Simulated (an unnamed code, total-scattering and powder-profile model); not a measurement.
**The PDF of AgS2**

Space group Pnnm (no. 58), a = 4.9789 Å, b = 6.2766 Å, c = 3.9685 Å.

| site | atom | x | y | z |
| --- | --- | --- | --- | --- |
| 2a | Ag | 0 | 0 | 0 |
| 4g | S | 0.6636 | 0.0957 | 1/2 |

The structure is made up (other elements in a known structure type) and was relaxed with DFT (PBE) in that symmetry; it need not be stable.

Simulated PDF in the usual small-box form: Gaussian pair peaks weighted by bi bj/⟨b⟩² (atomic numbers for X-rays), the baseline −4πρ₀r, resolution damping and a Fourier cut at Qmax. Settings: neutron weights, Uiso Ag 0.008, S 0.0117 Å², Qmax 30 Å⁻¹, Qdamp 0.017 Å⁻¹, Qbroad 0 Å⁻¹, δ₂ 3 Å², r up to 10.0 Å.

Q: Where are the maxima of G(r), and which pairs make the first ones?

| maximum (Å) | G (Å⁻²) | heaviest pairs near it |
| --- | --- | --- |
| 2.01 | -0.4 | S–S 2.024 Å, 1 per S on average |
| 2.66 | 4.7 | Ag–S 2.665 Å, 6 per Ag on average |
| 3.88 | 4.2 | Ag–S 3.827 to 3.900 Å, 6 per Ag on average; Ag–Ag 3.969 Å, 2 per Ag on average; S–S 3.811 to 3.969 Å, 6 per S on average |

Weights bi bj/⟨b⟩² an atom pair: Ag–Ag 2.34, Ag–S 1.12, S–S 0.54.

Maxima of clear prominence from the shortest distance on, r in Å (G in Å⁻²): 2.01 (-0.4), 2.66 (4.7), 3.88 (4.2), 4.47 (2.6), 4.85 (0.5), 5.50 (0.4), 6.29 (3.8), 6.87 (2.9), 7.95 (1.2), 8.37 (0.4), 8.91 (3.0).

```text
 1.00  -0.61   1.20  -0.73   1.40  -0.85   1.60  -0.98
 1.80  -1.08   2.00  -0.37   2.20  -1.27   2.40  -1.18
 2.60   3.65   2.80   1.14   3.00  -1.78   3.20  -1.93
 3.40  -1.83   3.60  -0.42   3.80   3.54   4.00   2.25
 4.20  -1.65   4.40   1.77   4.60   0.91   4.80   0.40
 5.00  -0.47   5.20  -1.93   5.40  -0.20   5.60  -0.28
 5.80  -2.88   6.00  -2.44   6.20   2.60   6.40   1.99
 6.60  -1.41   6.80   2.34   7.00   1.55   7.20   0.48
 7.40   0.28   7.60  -2.08   7.80  -0.68   8.00   0.83
 8.20  -1.09   8.40   0.24   8.60  -1.89   8.80   1.37
 9.00   1.83   9.20  -1.72   9.40  -1.71   9.60  -1.10
 9.80   1.03  10.00   2.72
```
(pairs of r in Å and G in Å⁻²)

Partial contributions at the maxima (each with its share of the baseline):

```
r (Å)  Ag-Ag  Ag-S   S-S
 2.00   -0.3  -0.6   0.6
 2.70   -0.4   5.2  -0.4
 3.90    0.5   2.3   1.3
 4.50    3.9  -1.2  -0.2
 4.90    0.1   0.7  -0.4
 5.50   -0.9   0.6   0.7
 6.30    1.2   2.6   0.0
 6.90   -0.9   3.2   0.4
 7.90    0.2  -0.3   1.0
 8.40    0.8   0.1  -0.7
 8.90    0.7   1.3   1.0
```

Run time: 23 s on 4 threads of Arm Neoverse V1, shared host (unnamed code, cell relaxation, PBE, AgS2, 6 atoms, k-mesh 6×5×7, cutoff 420 eV).

[Logs are printed without paths, hosts, clocks, repeated set-up lines and the standing remarks that a program may print on its own settings, such as how far it seeks lower states.]

[A formula made up here can match a known compound.]
